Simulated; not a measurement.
```xyz
30
Lattice="7.658 0.000 0.000 0.000 7.658 0.000 0.000 0.000 23.510" Properties=species:S:1:pos:R:3 subject="Simulated STM of CO2 on Cu(100), top site" method="plane-wave DFT, PBE-D3(BJ), built-in PAW; Tersoff-Hamann images (and 1 further level or step)" program="unnamed code" settings_of_one_run="cutoff 420 eV, 8×8×1 k-mesh, Fermi-Dirac occupations, smearing width 0.05 eV, surface CO2 on Cu(100), top site, biases (-0.1, -0.5, -1, 0.1, 0.5, 1) V, heights (2.5, 4) Å, PAW set soft 2" cost="4 runs, 52 min in all on 4 threads of Arm Neoverse V2, shared host (the runs of this entry)" notes="This run has no spin polarisation although its electron count is odd. The program’s warnings: slots ram shed and xc potential rough in thin density. Windows of 0.1 eV or less hold few states of the mesh, so their images are sensitive to sampling. The in-plane cell was held at the value typed in, not relaxed." work_function="4.56 eV" filled_states_sample_bias_minus_0p1_v_setpoint_the_mean_density_at_2p5_a="corrugation 1.4 Å, highest over C" filled_states_sample_bias_minus_0p1_v_setpoint_the_mean_density_at_4_a="corrugation 1.3 Å, highest over C" filled_states_sample_bias_minus_0p5_v_setpoint_the_mean_density_at_2p5_a="corrugation 1.4 Å, highest over C" filled_states_sample_bias_minus_0p5_v_setpoint_the_mean_density_at_4_a="corrugation 1.2 Å, highest over C" filled_states_sample_bias_minus_1_v_setpoint_the_mean_density_at_2p5_a="corrugation 1.4 Å, highest over C" filled_states_sample_bias_minus_1_v_setpoint_the_mean_density_at_4_a="corrugation 1.2 Å, highest over C" empty_states_sample_bias_plus_0p1_v_setpoint_the_mean_density_at_2p5_a="corrugation 1.4 Å, highest over C" empty_states_sample_bias_plus_0p1_v_setpoint_the_mean_density_at_4_a="corrugation 1.3 Å, highest over C" empty_states_sample_bias_plus_0p5_v_setpoint_the_mean_density_at_2p5_a="corrugation 1.5 Å, highest over C" empty_states_sample_bias_plus_0p5_v_setpoint_the_mean_density_at_4_a="corrugation 1.4 Å, highest over C" empty_states_sample_bias_plus_1_v_setpoint_the_mean_density_at_2p5_a="corrugation 1.5 Å, highest over C" empty_states_sample_bias_plus_1_v_setpoint_the_mean_density_at_4_a="corrugation 1.5 Å, highest over C"
Cu    0.000    0.000    8.500
Cu    0.000    2.553    8.500
Cu    0.000    5.105    8.500
Cu    2.553    0.000    8.500
Cu    2.553    2.553    8.500
Cu    2.553    5.105    8.500
Cu    5.105    0.000    8.500
Cu    5.105    2.553    8.500
Cu    5.105    5.105    8.500
Cu    1.279    1.279   10.251
Cu    1.277    3.829   10.255
Cu    1.279    6.379   10.251
Cu    3.829    1.276   10.257
Cu    3.829    3.829   10.256
Cu    3.829    6.382   10.257
Cu    6.379    1.279   10.251
Cu    6.381    3.829   10.255
Cu    6.379    6.379   10.251
Cu    0.000    0.000   11.981
Cu   -0.001    2.551   12.007
Cu    0.001    5.107   12.007
Cu    2.551   -0.001   12.010
Cu    2.553    2.554   12.010
Cu    2.551    5.106   12.011
Cu    5.107    0.001   12.010
Cu    5.106    2.552   12.011
Cu    5.105    5.104   12.010
C     0.000    0.000   15.247
O     1.015    0.585   15.251
O     6.643    7.073   15.251
```

[Logs are printed without paths, hosts, clocks, repeated set-up lines and the standing remarks that a program may print on its own settings, such as how far it seeks lower states.]

[Hosts, paths, dates, database ids (printed as entryN), source tags and the programs' standing remarks are cut or masked in the printed files.]
